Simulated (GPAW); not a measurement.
# A GW run on Te2W (2H monolayer) in GPAW, with inputs changed

Aim: change inputs of a GW run on Te2W (2H monolayer) and see what moves.

Calculated with GPAW 26.7.0; PBE and many-body steps on it, plane waves.

### Step 1. Starting point

The cell holds 3 atoms: 1 W and 2 Te. Its edges and angles: a = 3.549 Å, b = 3.549 Å, c = 14.900 Å, α = 90.0°, β = 90.0°, γ = 120.0°. Vacuum lies along c.

Structure file:

```cif
data_structure
_symmetry_space_group_name_H-M 'P 1'
_symmetry_Int_Tables_number 1
_cell_length_a 3.5489
_cell_length_b 3.5489
_cell_length_c 14.9000
_cell_angle_alpha 90.000
_cell_angle_beta 90.000
_cell_angle_gamma 120.000
_cell_volume 162.52
loop_
_atom_site_label
_atom_site_type_symbol
_atom_site_fract_x
_atom_site_fract_y
_atom_site_fract_z
_atom_site_occupancy
W1 W 0.33333 0.66667 0.50000 1
Te2 Te 0.66667 0.33333 0.62169 1
Te3 Te 0.66667 0.33333 0.37831 1
```

The structure was relaxed with PBE. The runs that relaxed it are not among those shown. Spin-orbit coupling is left out unless a step names it.

### Step 2. Base

This step: GPAW 26.7.0; G0W0 on PBE, plane waves, PAW.

Now the one-shot GW correction: screening in the RPA, then the self-energy of the levels asked for.

run.py reads:

```python
import json
import numpy as np
from gpaw.mpi import world
from gpaw.response.g0w0 import G0W0

gw = G0W0('full.gpw',
    filename='gw',
    kpts=[0, 6],
    bands=(11, 15),
    ecut=40,
    nbands=93,
    truncation='2D',
    integrate_gamma='sphere',
    q0_correction=True,
    frequencies={'type': 'nonlinear', 'domega0': 0.15, 'omega2': 15.0},
    eta=0.1,
    nblocksmax=True)
gw.calculate()
res = {mode: {k: v for k, v in r.items() if k != 'sigma_eskwn'}
       for mode, r in gw.all_results.items()}

if world.rank == 0:
    with open('result.json', 'w') as f:
        json.dump(res, f, default=lambda x: x.tolist())
```

Run with:

```console
> mpirun -n 8 gpaw python run.py
```

Numbers of over 12 decimals in the logs are rounded to 6 here.

Log:

```text
Using integrator: PointIntegrator
NonLinearFrequencyDescriptor(from 0.000 to 108.481 eV, 182 points)
Nonperiodic BCs:  [False False  True]
Using integrator: PointIntegrator
NonLinearFrequencyDescriptor(from 0.000 to 108.481 eV, 182 points)
Nonperiodic BCs:  [False False  True]
Applying analytical 2D correction to W:
    Evaluating Gamma point contribution to W on a 17x17x1 grid
  ___  _ _ _
 |   || | | |
 | | || | | |
 |__ ||_____|
 |___|

BZ k-points: Symmetries present (total): 12

  [... matrices ...]
81 k-points: 9 x 9 x 1 Monkhorst-Pack grid
12 k-points in the irreducible part of the Brillouin zone
       k-points in crystal coordinates                weights
   0:     0.00000000    0.00000000    0.00000000          1/81
   1:     0.11111111    0.00000000    0.00000000          6/81
   2:     0.22222222   -0.11111111    0.00000000          6/81
   3:     0.22222222    0.00000000    0.00000000          6/81
   4:     0.33333333   -0.11111111    0.00000000         12/81
   5:     0.33333333    0.00000000    0.00000000          6/81
   6:     0.33333333    0.33333333    0.00000000          2/81
   7:     0.44444444   -0.22222222    0.00000000          6/81
   8:     0.44444444   -0.11111111    0.00000000         12/81
   9:     0.44444444    0.00000000    0.00000000          6/81
          ...
  11:     0.44444444    0.44444444    0.00000000          6/81

Distributing spins, k-points and bands (1 x 2 x 4) over 1 process
Number of blocks: 8

Quasi particle states:
k-points (IBZ indices): [0, 6]
Band range: (11, 15)
  [... matrices ...]
Computational parameters:
Plane wave cut-off: 40 eV
Number of bands: 93
Coulomb cutoff: 2D
Broadening: 0.1 eV

fxc modes: GW
Kernel: RPA
Using full-frequency real axis integration
Summing all q:

Calculating screened Coulomb potential
2D Coulomb truncation
NonLinearFrequencyDescriptor(from 0.000 to 108.481 eV, 182 points)
Removing empty qpoint cache files...

Calculating chi0 body with:
    Ground state adapter containing:
    Number of spins: 1
    Number of kpoints: 81
    Number of irreducible kpoints: 12
    Number of completely occupied states: 13
    Number of partially occupied states: 13
    Occupied states memory: 4.820251 M / cpu

    Linear response parametrization:
    q_c: [0.0, 0.0, 0.0]
    Number of frequency points: 182
    Planewave cutoff: 40.0
    Number of bands: 93
    Number of planewaves: 81
    Broadening (eta): 0.1
    comm.size: 8
    kncomm.size: 1
    blockcomm.size: 8

    Memory estimate of potentially large arrays:
        chi0_wGG: 2.277569 M / cpu
Integrating chi0 body.

Symmetries of q_c:
    Direct symmetries (Uq -> q): 12
    Indirect symmetries (TUq -> q): 12
In total 24 allowed symmetries.

  [... matrices ...]
12 groups of equivalent kpoints. 85.185185% reduction.

Integral kind: spectral function
Integrating chi0 head and wings.

Symmetries of q_c:
    Direct symmetries (Uq -> q): 12
    Indirect symmetries (TUq -> q): 12
In total 24 allowed symmetries.

  [... matrices ...]
12 groups of equivalent kpoints. 85.185185% reduction.

Integral kind: spectral function wings

Calculating chi0 body with:
    Ground state adapter containing:
    Number of spins: 1
    Number of kpoints: 81
    Number of irreducible kpoints: 12
    Number of completely occupied states: 13
    Number of partially occupied states: 13
[... the further q-points ...]

Results:
f:      Occupation numbers
eps:     KS-eigenvalues [eV]
vxc:     KS vxc [eV]
exx:     Exact exchange [eV]
sigma:   Self-energies [eV]
dsigma:  Self-energy derivatives
Z:       Renormalization factors
qp:      QP-energies [eV]

k-point 0 (0): (0.000, 0.000, 0.000)                GW
band       f     eps     vxc     exx   sigma  dsigma       Z      qp
                                                                   GW
  11   1.000   0.444 -18.248 -19.351   1.513  -0.370   0.730   0.743
  12   1.000   0.823 -16.433 -17.404   1.186  -0.384   0.723   0.979
  13   0.000   4.412 -16.707 -12.535  -2.775  -0.382   0.724   5.423
  14   0.000   4.412 -16.707 -12.535  -2.775  -0.382   0.724   5.423

k-point 1 (6): (0.333, 0.333, 0.000)                GW
band       f     eps     vxc     exx   sigma  dsigma       Z      qp
                                                                   GW
  11   1.000  -0.532 -15.810 -18.080   2.277  -0.414   0.707  -0.526
  12   1.000   1.347 -17.236 -17.450   0.607  -0.381   0.724   1.631
  13   0.000   2.427 -18.759 -14.925  -2.443  -0.397   0.716   3.423
  14   0.000   3.428 -16.398 -12.295  -2.864  -0.362   0.734   4.338
```

Run time: 3.1 min. Hardware: 8 MPI ranks of Intel Xeon Platinum 8375C at 2.90GHz (Ice Lake), shared host; peak memory 3.1 GiB.

This step gave:

```yaml
g0w0_gap_on_the_points_computed: 1.791 eV
least_direct_g0w0_gap_on_the_computed_points: 1.791 eV
z_at_the_valence_top: 0.7243
z_at_the_conduction_bottom: 0.7159
starting_gap_on_the_mesh: 1.081 eV
k_of_the_valence_top: 0.3333, 0.3333, 0
k_of_the_conduction_bottom: 0.3333, 0.3333, 0
```

The gap on the mesh goes from 1.08 eV to 1.79 eV, a correction of +0.71 eV.

### Step 3. Treatment of q = 0

run.py: that of step 2 with these lines changed.

```diff
@@ -13,3 +13,3 @@
     integrate_gamma='sphere',
-    q0_correction=True,
+    q0_correction=False,
     frequencies={'type': 'nonlinear', 'domega0': 0.15, 'omega2': 15.0},
```

Run with:

```console
> mpirun -n 8 gpaw python run.py
```

Log:

```text
Using integrator: PointIntegrator
NonLinearFrequencyDescriptor(from 0.000 to 108.481 eV, 182 points)
Nonperiodic BCs:  [False False  True]
Using integrator: PointIntegrator
NonLinearFrequencyDescriptor(from 0.000 to 108.481 eV, 182 points)
Nonperiodic BCs:  [False False  True]
  ___  _ _ _
 |   || | | |
 | | || | | |
 |__ ||_____|
 |___|

BZ k-points: Symmetries present (total): 12

  [... matrices ...]
81 k-points: 9 x 9 x 1 Monkhorst-Pack grid
12 k-points in the irreducible part of the Brillouin zone
       k-points in crystal coordinates                weights
   0:     0.00000000    0.00000000    0.00000000          1/81
   1:     0.11111111    0.00000000    0.00000000          6/81
   2:     0.22222222   -0.11111111    0.00000000          6/81
[...]
9:     0.44444444    0.00000000    0.00000000          6/81
          ...
  11:     0.44444444    0.44444444    0.00000000          6/81

Distributing spins, k-points and bands (1 x 2 x 4) over 1 process
Number of blocks: 8

Quasi particle states:
k-points (IBZ indices): [0, 6]
Band range: (11, 15)
  [... matrices ...]
Computational parameters:
Plane wave cut-off: 40 eV
Number of bands: 93
Coulomb cutoff: 2D
Broadening: 0.1 eV

fxc modes: GW
Kernel: RPA
Using full-frequency real axis integration
Summing all q:

Calculating screened Coulomb potential
2D Coulomb truncation
NonLinearFrequencyDescriptor(from 0.000 to 108.481 eV, 182 points)
Removing empty qpoint cache files...

Calculating chi0 body with:
    Ground state adapter containing:
    Number of spins: 1
    Number of kpoints: 81
    Number of irreducible kpoints: 12
    Number of completely occupied states: 13
    Number of partially occupied states: 13
    Occupied states memory: 4.820251 M / cpu

    Linear response parametrization:
    q_c: [0.0, 0.0, 0.0]
    Number of frequency points: 182
    Planewave cutoff: 40.0
    Number of bands: 93
    Number of planewaves: 81
    Broadening (eta): 0.1
    comm.size: 8
    kncomm.size: 1
    blockcomm.size: 8

    Memory estimate of potentially large arrays:
        chi0_wGG: 2.277569 M / cpu
Integrating chi0 body.

Symmetries of q_c:
    Direct symmetries (Uq -> q): 12
    Indirect symmetries (TUq -> q): 12
In total 24 allowed symmetries.

  [... matrices ...]
12 groups of equivalent kpoints. 85.185185% reduction.

Integral kind: spectral function
Integrating chi0 head and wings.

Symmetries of q_c:
    Direct symmetries (Uq -> q): 12
    Indirect symmetries (TUq -> q): 12
In total 24 allowed symmetries.

  [... matrices ...]
12 groups of equivalent kpoints. 85.185185% reduction.

Integral kind: spectral function wings

Calculating chi0 body with:
    Ground state adapter containing:
    Number of spins: 1
    Number of kpoints: 81
    Number of irreducible kpoints: 12
    Number of completely occupied states: 13
    Number of partially occupied states: 13
[... the further q-points ...]

Results:
f:      Occupation numbers
eps:     KS-eigenvalues [eV]
vxc:     KS vxc [eV]
exx:     Exact exchange [eV]
sigma:   Self-energies [eV]
dsigma:  Self-energy derivatives
Z:       Renormalization factors
qp:      QP-energies [eV]

k-point 0 (0): (0.000, 0.000, 0.000)                GW
band       f     eps     vxc     exx   sigma  dsigma       Z      qp
                                                                   GW
  11   1.000   0.444 -18.248 -19.351   1.061  -0.291   0.774   0.412
  12   1.000   0.823 -16.433 -17.404   0.735  -0.305   0.766   0.642
  13   0.000   4.412 -16.707 -12.535  -2.323  -0.295   0.772   5.839
[...]
k-point 1 (6): (0.333, 0.333, 0.000)                GW
band       f     eps     vxc     exx   sigma  dsigma       Z      qp
                                                                   GW
[...]
13   0.000   2.427 -18.759 -14.925  -1.992  -0.310   0.763   3.833
  14   0.000   3.428 -16.398 -12.295  -2.413  -0.275   0.784   4.754
```

It took 2.6 min on 8 MPI ranks; peak memory 3.1 GiB.

This step gave:

| Property | Result |
| --- | --- |
| G0W0 gap on the points computed | 2.531 eV |
| least direct G0W0 gap on the computed points | 2.531 eV |
| Z at the valence top | 0.7682 |
| Z at the conduction bottom | 0.7632 |
| starting gap on the mesh | 1.081 eV |
| k of the valence top | 0.3333, 0.3333, 0 |
| k of the conduction bottom | 0.3333, 0.3333, 0 |

Against G0W0 in GPAW (9×9×1 mesh, 93 bands, screening to 40 eV, full frequency, Hilbert transform), the gap moves by +0.740 eV.

### Step 4. No Coulomb truncation

run.py: that of step 3 with these lines changed.

```diff
@@ -11,3 +11,2 @@
     nbands=93,
-    truncation='2D',
     integrate_gamma='sphere',
```

Run with:

```console
> mpirun -n 8 gpaw python run.py
```

Log:

```text
Using integrator: PointIntegrator
NonLinearFrequencyDescriptor(from 0.000 to 108.481 eV, 182 points)
Nonperiodic BCs:  [False False  True]
Using integrator: PointIntegrator
NonLinearFrequencyDescriptor(from 0.000 to 108.481 eV, 182 points)
Nonperiodic BCs:  [False False  True]
  ___  _ _ _
 |   || | | |
 | | || | | |
 |__ ||_____|
 |___|

BZ k-points: Symmetries present (total): 12

  [... matrices ...]
81 k-points: 9 x 9 x 1 Monkhorst-Pack grid
12 k-points in the irreducible part of the Brillouin zone
       k-points in crystal coordinates                weights
   0:     0.00000000    0.00000000    0.00000000          1/81
   1:     0.11111111    0.00000000    0.00000000          6/81
   2:     0.22222222   -0.11111111    0.00000000          6/81
[...]
9:     0.44444444    0.00000000    0.00000000          6/81
          ...
  11:     0.44444444    0.44444444    0.00000000          6/81

Distributing spins, k-points and bands (1 x 2 x 4) over 1 process
Number of blocks: 8

Quasi particle states:
k-points (IBZ indices): [0, 6]
Band range: (11, 15)
  [... matrices ...]
Computational parameters:
Plane wave cut-off: 40 eV
Number of bands: 93
Coulomb cutoff: None
Broadening: 0.1 eV

fxc modes: GW
Kernel: RPA
Using full-frequency real axis integration
Summing all q:

Calculating screened Coulomb potential
No Coulomb truncation
NonLinearFrequencyDescriptor(from 0.000 to 108.481 eV, 182 points)
Removing empty qpoint cache files...

Calculating chi0 body with:
    Ground state adapter containing:
    Number of spins: 1
    Number of kpoints: 81
    Number of irreducible kpoints: 12
    Number of completely occupied states: 13
    Number of partially occupied states: 13
    Occupied states memory: 4.820251 M / cpu

    Linear response parametrization:
    q_c: [0.0, 0.0, 0.0]
    Number of frequency points: 182
    Planewave cutoff: 40.0
    Number of bands: 93
    Number of planewaves: 81
    Broadening (eta): 0.1
    comm.size: 8
    kncomm.size: 1
    blockcomm.size: 8

    Memory estimate of potentially large arrays:
        chi0_wGG: 2.277569 M / cpu
Integrating chi0 body.

Symmetries of q_c:
    Direct symmetries (Uq -> q): 12
    Indirect symmetries (TUq -> q): 12
In total 24 allowed symmetries.

  [... matrices ...]
12 groups of equivalent kpoints. 85.185185% reduction.

Integral kind: spectral function
Integrating chi0 head and wings.

Symmetries of q_c:
    Direct symmetries (Uq -> q): 12
    Indirect symmetries (TUq -> q): 12
In total 24 allowed symmetries.

  [... matrices ...]
12 groups of equivalent kpoints. 85.185185% reduction.

Integral kind: spectral function wings

Calculating chi0 body with:
    Ground state adapter containing:
    Number of spins: 1
    Number of kpoints: 81
    Number of irreducible kpoints: 12
    Number of completely occupied states: 13
    Number of partially occupied states: 13
[... the further q-points ...]

Results:
f:      Occupation numbers
eps:     KS-eigenvalues [eV]
vxc:     KS vxc [eV]
exx:     Exact exchange [eV]
sigma:   Self-energies [eV]
dsigma:  Self-energy derivatives
Z:       Renormalization factors
qp:      QP-energies [eV]

k-point 0 (0): (0.000, 0.000, 0.000)                GW
band       f     eps     vxc     exx   sigma  dsigma       Z      qp
                                                                   GW
  11   1.000   0.444 -18.248 -19.351   1.673  -0.364   0.733   0.862
  12   1.000   0.823 -16.433 -17.404   1.351  -0.378   0.726   1.099
  13   0.000   4.412 -16.707 -12.535  -2.927  -0.374   0.728   5.318
[...]
k-point 1 (6): (0.333, 0.333, 0.000)                GW
band       f     eps     vxc     exx   sigma  dsigma       Z      qp
                                                                   GW
[...]
13   0.000   2.427 -18.759 -14.925  -2.558  -0.388   0.720   3.346
  14   0.000   3.428 -16.398 -12.295  -3.036  -0.354   0.739   4.216
```

It took 2.7 min on 8 MPI ranks; peak memory 3.1 GiB; 20 min of CPU time.

Numbers from this step:

```
G0W0 gap on the points computed              : 1.618 eV
least direct G0W0 gap on the computed points : 1.618 eV
Z at the valence top                         : 0.7278
Z at the conduction bottom                   : 0.7204
starting gap on the mesh                     : 1.081 eV
k of the valence top                         : 0.3333, 0.3333, 0
k of the conduction bottom                   : 0.3333, 0.3333, 0
```

(Part 1 of 2 ends here.)

[Paths, hosts, dates, memory and timing lines, banners, echoed tables and standing remarks are left out of the program output.]

[Logs are printed without paths, hosts, clocks, repeated set-up lines and the standing remarks that a program may print on its own settings, such as how far it seeks lower states.]

[Runs of the session that timed out or met a known fault of the program may be left out.]

[Hosts, paths, dates, database ids (printed as entryN), source tags and the programs' standing remarks are cut or masked in the printed files.]
